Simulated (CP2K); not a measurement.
Two runs for the O K edge of acetate. Run A: CP2K XAS_TDP, all-electron GAPW, PBEh(45%), aug-cc-pVDZ, TDA, no relativity. Run B differs in one setting.

First lines with a strength over 0.0015. A:

```
            atom  energy (eV)  states  strength, one atom
O3 (bonded to C)       527.93       1              0.0303
                       528.76       1              0.0027
                       529.05       1              0.0016
                       530.20       1              0.0018
                       532.66       1              0.0035
O4 (bonded to C)       528.09       1              0.0277
                       528.50       1              0.0037
                       530.06       1              0.0022
                       532.61       1              0.0056
                       532.81       1              0.0032
```

B:

```
            atom  energy (eV)  states  strength, one atom
O3 (bonded to C)       532.33       1              0.0301
                       533.16       1              0.0026
                       533.46       1              0.0016
                       534.60       1              0.0018
                       537.07       1              0.0035
O4 (bonded to C)       532.50       1              0.0275
                       532.90       1              0.0036
                       534.47       1              0.0022
                       537.02       1              0.0056
                       537.21       1              0.0032
```

Question: Which was it: GW2X switched on, scalar relativity switched on, the functional, the basis?

GW2X switched on. GW2X shifts an atom's lines together and keeps their spacings. Against PBEh(45%) in aug-cc-pVDZ, the leading lines move by +4.40 eV (O3, to 532.33) and +4.41 eV (O4, to 532.50).

Measured cost of the runs behind these results (CP2K, core-level spectrum, PBEh(45%), all-electron, C2H3O2, 7 atoms, charge -1, basis aug-cc-pVDZ): 2 runs, 13 to 14 s each, on 2 threads of Arm Neoverse V1, shared host.

[Banner, clock and machine lines of the logs are left out without a mark of their own.]

[Logs are printed without paths, hosts, clocks, repeated set-up lines and the standing remarks that a program may print on its own settings, such as how far it seeks lower states.]

[Hosts, paths, dates, database ids (printed as entryN), source tags and the programs' standing remarks are cut or masked in the printed files.]
